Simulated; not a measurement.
**From PBE to G0W0: SbAs (honeycomb monolayer)**

Wanted: the fundamental gap of SbAs (honeycomb monolayer) with a many-body correction, and what it costs.

Main program and level: unnamed code; PBE, then G0W0 on it, plane waves, PAW.

This is a report of a sequence of runs, with most program output left out.

## 1. Set-up

The cell holds 2 atoms: 1 As and 1 Sb. Its edges and angles: a = 3.860 Å, b = 3.860 Å, c = 30.200 Å, α = 90.0°, β = 90.0°, γ = 120.0°. Vacuum lies along c.

The start is a generated structure, not a measured one. Spin-orbit coupling is left out unless a step names it. The Coulomb interaction is cut off across the vacuum.

## 2. Relaxing the structure

A relaxation at this level of theory: leftover forces would pass straight into the levels.

This step: DFT, PBE-D3(BJ), plane waves, PAW; PAW set soft_1.

input.yaml reads:

```yaml
crystal:
  lattice:
    - [3.86, 0.0, 0.0]
    - [-1.93, 3.3428580586, 0.0]
    - [0.0, 0.0, 30.2]
  atoms:
    - { symbol: As, position: [0.3333333333, 0.6666666667, 0.5251655629] }
    - { symbol: Sb, position: [0.6666666667, 0.3333333333, 0.4748344371] }
  periodic: [true, true, false]
kpoints:
  mp_grid: { grid: [6, 6, 1] }
hamiltonian:
  xc: pbe
  dispersion: d3bj
  pseudopotentials: { kind: paw, paw: { folder: soft_1 } }
scf:
  occupations: { method: fermi_dirac, width: 0.02 }
relax:
  f_tol: 0.01
  max_steps: 100
  cell: {}
```

The run is started by

```console
$ dft run input.yaml --threads 4 --pin off --max-ram 17510MiB --backend cpu --events-out ev --progress --plain --runs-dir out
```

Wall time 14 s (4 threads of Arm Neoverse N1, shared host); peak memory 0.58 GiB.

Relaxation path:

```
step  energy less that of the first step (eV)  largest force component (eV/Å)  volume (Å³)
   1                                   0.0000                          0.1468       389.68
   2                                   0.0032                          0.3593       386.79
   3                                  -0.0024                          0.0079       387.68
   4                                  -0.0033                          0.0186       384.65
   5                                  -0.0034                          0.0029       383.92
  6*                                  -0.0033                          0.0030       383.92
```

Relaxation steps marked * repeat the geometry before them on a plane-wave basis chosen anew for their cell, so energy and pressure can jump there. Relaxation step 2 was tried and not accepted.

Forces are held to the 6 operations that the run works with; a distortion that breaks them can't arise in this run.

```
cell as run  before  after  change
      a (Å)   3.860  3.831  -0.7 %
      b (Å)   3.860  3.831  -0.7 %
```

The relaxed structure:

```cif
data_structure
_symmetry_space_group_name_H-M 'P 1'
_symmetry_Int_Tables_number 1
_cell_length_a 3.8314
_cell_length_b 3.8314
_cell_length_c 30.2000
_cell_angle_alpha 90.000
_cell_angle_beta 90.000
_cell_angle_gamma 120.000
_cell_volume 383.92
loop_
_atom_site_label
_atom_site_type_symbol
_atom_site_fract_x
_atom_site_fract_y
_atom_site_fract_z
_atom_site_occupancy
As1 As 0.33333 0.66667 0.52508 1
Sb2 Sb 0.66667 0.33333 0.47492 1
```

## 3. The PBE band structure

Levels along a band path, at the cheap level, show where the edges lie and whether the meshes to come will hold them.

This step: DFT, PBE, plane waves, PAW; PAW set soft_1.

The cell differs from the one that the last finished run ended in (c 30.200 → 26.200 Å).

input.yaml reads:

```yaml
crystal:
  lattice:
    - [3.8313664449, 0.0, 0.0]
    - [-1.9156832225, 3.3180606725, 0.0]
    - [0.0, 0.0, 26.2]
  atoms:
    - { symbol: As, position: [0.3333333333, 0.6666666667, 0.5289092242] }
    - { symbol: Sb, position: [0.6666666667, 0.3333333333, 0.4710907758] }
  periodic: [true, true, false]
kpoints:
  mp_grid: { grid: [6, 6, 1] }
  band_path:
    path:
      - [0, 0, 0]
      - [0.5, 0, 0]
      - [0.3333333333333, 0.3333333333333, 0]
      - [0, 0, 0]
    npoints: 10
hamiltonian:
  xc: pbe
  pseudopotentials: { kind: paw, paw: { folder: soft_1 } }
scf:
  occupations: { method: fermi_dirac, width: 0.02 }
  n_extra_bands: 4
output:
  eigenvalues: true
  forces: true
  stress: true
  write_density: true
  write_potential: true
  elf: true
  volumetric_format: npy
```

Elapsed: 6.1 s, on 4 threads; peak memory 0.55 GiB; 23 s of CPU time.

Numbers from this step:

```
filled bands                    : 15
gap                             : 1.429 eV
valence top at                  : Γ
conduction bottom at            : k = (0.000, 0.333, 0.000)
least direct gap                : 1.806 eV
cell height                     : 26.20 Å
thickness between outer atoms   : 1.515 Å
ionisation potential (top face) : 5.230 eV
electron affinity (top face)    : 3.801 eV
```

The gap is indirect, with the least direct gap 0.38 eV higher.

The electronic bands at the labelled points (eV, zero at the top of the highest nominally filled band):

```
  point  band 12  band 13  band 14  band 15  band 16  band 17  band 18  band 19
      Γ    -6.79    -0.66     0.00     0.00     1.81     3.33     3.33     4.44
halfway    -6.90    -2.91    -1.02    -0.54     1.57     3.86     4.05     5.20
      M    -8.22    -3.24    -1.69    -1.55     1.75     2.83     4.07     5.62
halfway    -8.28    -3.46    -2.31    -1.53     2.19     3.37     3.73     6.12
      K    -8.48    -3.95    -2.10    -1.74     1.65     3.69     4.40     7.32
halfway    -7.02    -2.93    -2.02    -0.51     2.44     3.18     4.21     5.52
      Γ    -6.79    -0.66     0.00     0.00     1.81     3.33     3.33     4.44
```

ELF in the ca plane at fractional y = 0.333, with atoms of Sb within 0.2 Å of it. It is the smooth field of the valence electrons, not physical close to the nuclei.

Ten even steps from '0' (0.00) to '9' (0.86), each cell a mean:
```
00000000000002468865445654321000000000000000
00000000000024799853223442100000000000000000
00000000000136899741012331000000000000000000
00000000000136899740002331000000000000000000
00000000000025799853123432100000000000000000
00000000000012578865445654321000000000000000
00000000000000124555556666653200000000000000
00000000000000000112345667775310000000000000
00000000000000000011245667775310000000000000
00000000000000123454456666654210000000000000
```
Columns run along c (16.0 Å, from fractional 0.19 to 0.81 of the cell), rows up along a (3.8 Å). Atoms in or near the plane, at fractional coordinates: Sb at (0.47, 0.67).

Electrostatic potential energy in the ca plane at fractional y = 0.333, with atoms of Sb within 0.2 Å of it. With pseudopotentials it is smooth inside the atoms' cores, unlike the true potential.

Ten even steps from '0' (-38 eV) to '9' (0 eV), each cell a mean:
```
99999999999999999875457889999999999999999999
99999999999999999730003789999999999999999999
99999999999999998600000689999999999999999999
99999999999999998600000689999999999999999999
99999999999999999720002789999999999999999999
99999999999999999864347889999999999999999999
99999999999999999988888888999999999999999999
99999999999999999999998878899999999999999999
99999999999999999999998878899999999999999999
99999999999999999988888888999999999999999999
```
Columns run along c (16.0 Å, from fractional 0.19 to 0.81 of the cell; values clipped at the 3rd and 97th percentile), rows up along a (3.8 Å). Atoms in or near the plane, at fractional coordinates: Sb at (0.47, 0.67).

## 4. The quasiparticle correction

G0W0 replaces the xc potential by the self-energy, built once from these orbitals. Only a window of levels is corrected, while the sums run over the empty bands that the input names. This step takes PAW set soft_1 files.

This step: G0W0 on PBE, plane waves, PAW; PAW set soft_1.

input.yaml, the sections that differ from step 3:

```yaml
kpoints:
  mp_grid: { grid: [6, 6, 1] }
scf:
  occupations: { method: fixed }
  convergence: { dr2_threshold: 1.0e-10 }
gw:
  n_empty_bands: 396
  ecut_chi: 65.0
  qp_bands: [v2, c2]
  qp_kpoints: band_edges
  screening: { model: contour_deformation }
# crystal, hamiltonian: as in step 3
# output: removed
```

Run time: 4.9 min. Hardware: 4 threads; peak memory 3.8 GiB.

Numbers from this step:

```yaml
bands_summed: 411
plane_waves_in_the_screening_matrix: 425
q_points_in_the_mesh: 36
g0w0_gap_on_the_mesh: 2.192 eV
k_of_the_valence_top: 0, 0, 0
k_of_the_conduction_bottom: 0, 0.3333, 0
starting_gap_on_the_mesh: 1.429 eV
z_at_the_valence_top: 0.7246
z_at_the_conduction_bottom: 0.7370
least_direct_g0w0_gap_on_the_computed_points: 2.756 eV
```

The gap on the mesh goes from 1.43 eV to 2.19 eV, a correction of +0.76 eV. Between the two edge states, bare exchange in place of the xc potential would open the gap by 4.53 eV, and correlation takes back 3.77 eV.

Limits: finite bands, cutoff and mesh; coarse mesh for a sheet; no spin-orbit coupling. v1 is the top filled band, c1 the lowest empty one. Levels before and after the correction, in eV, zero at the valence-band top of each column:

```
           conduction bottom  valence top
Kohn-Sham               1.43         0.00
     G0W0               2.19         0.00
```

```
                    level  occupation  energy (eV)
Kohn-Sham         Γ v2-v1           2        0.000
Kohn-Sham            Γ c1           0        1.806
Kohn-Sham            Γ c2           0        3.329
Kohn-Sham  (0 0.333 0) v2           2       -1.381
Kohn-Sham  (0 0.333 0) v1           2       -0.827
Kohn-Sham  (0 0.333 0) c1           0        1.429
Kohn-Sham  (0 0.333 0) c2           0        3.462
     G0W0         Γ v2-v1           2        0.000
     G0W0            Γ c1           0        2.756
     G0W0            Γ c2           0        4.272
     G0W0  (0 0.333 0) v2           2       -1.466
     G0W0  (0 0.333 0) v1           2       -0.958
     G0W0  (0 0.333 0) c1           0        2.192
     G0W0  (0 0.333 0) c2           0        4.246
```

The parts of the quasiparticle energy at the two band edges (eV; QP = start + Σx + Σc − Vxc):

```
 run               edge  start      Σx     Σc     Vxc     Z     QP
G0W0        valence top  -5.06  -15.66   0.83  -14.44  0.72  -5.46
G0W0  conduction bottom  -3.63   -7.92  -2.94  -11.22  0.74  -3.26
```

## 5. Spin-orbit coupling

The many-body steps leave out spin-orbit coupling, so its effect is taken from a two-component run, with twice the bands.

This step: DFT, PBE with spin-orbit coupling, plane waves, PAW; PAW set soft_1.

input.yaml reads:

```yaml
crystal:
  lattice:
    - [3.8313664449, 0.0, 0.0]
    - [-1.9156832225, 3.3180606725, 0.0]
    - [0.0, 0.0, 26.2]
  atoms:
    - { symbol: As, position: [0.3333333333, 0.6666666667, 0.5289092242] }
    - { symbol: Sb, position: [0.6666666667, 0.3333333333, 0.4710907758] }
  periodic: [true, true, false]
kpoints:
  mp_grid: { grid: [6, 6, 1] }
  band_path:
    path:
      - [0.0, 0.0, 0.0]
      - [0.5, 0.0, 0.0]
      - [0.3333333333, 0.3333333333, 0.0]
      - [0.0, 0.3333333333, 0.0]
    npoints: 1
hamiltonian:
  xc: pbe
  pseudopotentials: { kind: paw_fr, paw: { folder: soft_1 } }
scf:
  occupations: { method: fixed }
  n_extra_bands: 8
magnetization:
  noncollinear: true
  spin_orbit: true
output:
  eigenvalues: true
  forces: true
  stress: true
  write_density: true
  write_potential: true
  elf: true
  volumetric_format: npy
```

It took 20 s on 4 threads; peak memory 1.3 GiB; 75 s of CPU time.

Numbers from this step:

| Item | Value |
| --- | --- |
| gap | 1.225 eV |
| valence top at | Γ |
| conduction bottom at | k = (0.000, 0.333, 0.000) |
| least direct gap | 1.608 eV |
| cell height | 26.20 Å |
| thickness between outer atoms | 1.515 Å |
| ionisation potential (top face) | 5.055 eV |
| electron affinity (top face) | 3.830 eV |

The gap stands −0.20 eV against PBE.

With spin-orbit coupling the PBE gap goes from 1.429 eV to 1.225 eV, a change of −0.204 eV, read at the same corners and edge points and on the mesh. Added to the G0W0 gap, 2.192 eV, it gives 1.988 eV.

## 6. Outcome

```json
{
  "PBE gap": "1.43 eV, indirect",
  "G0W0 gap on the mesh": "2.19 eV, from k = Γ to k = (0.000, 0.333, 0.000)",
  "with the spin-orbit change": "1.99 eV",
  "GW settings": "6×6×1 mesh, 396 empty bands, screening to 65 eV, PAW set soft_1 files",
  "known limits": "not at the basis limit; coarse mesh for a sheet"
}
```

What this shows: G0W0 changes the gap by +0.76 eV, from 1.43 eV to 2.19 eV on the mesh: the valence edge shifts by −0.40 eV and the conduction edge by +0.36 eV on the run's own scale; in a sheet such absolute shifts are far from their band limit. Z is 0.72 and 0.74 at the edges, as usual for well-defined quasiparticles. The GW step took 4.9 min, about 48 times the 6.1 s of the PBE step. The run is at finite bands, cutoff and mesh; with a second rung (178 bands and 36 eV gave 2.02 eV, 411 bands and 65 eV 2.19 eV), a line in one over the bands estimates the limit at 2.32 eV on this mesh. The mesh in the plane is coarse for a sheet; gap and any exciton binding can still move on denser ones.

[Paths, hosts, dates, memory and timing lines, banners, echoed tables and standing remarks are left out of the program output.]

[Logs are printed without paths, hosts, clocks, repeated set-up lines and the standing remarks that a program may print on its own settings, such as how far it seeks lower states.]

[Runs of the session that timed out or met a known fault of the program may be left out.]

[Cells called generated may have been cut or substituted from an entry of the Crystallography Open Database or the Materials Project.]

[Hosts, paths, dates, database ids (printed as entryN), source tags and the programs' standing remarks are cut or masked in the printed files.]
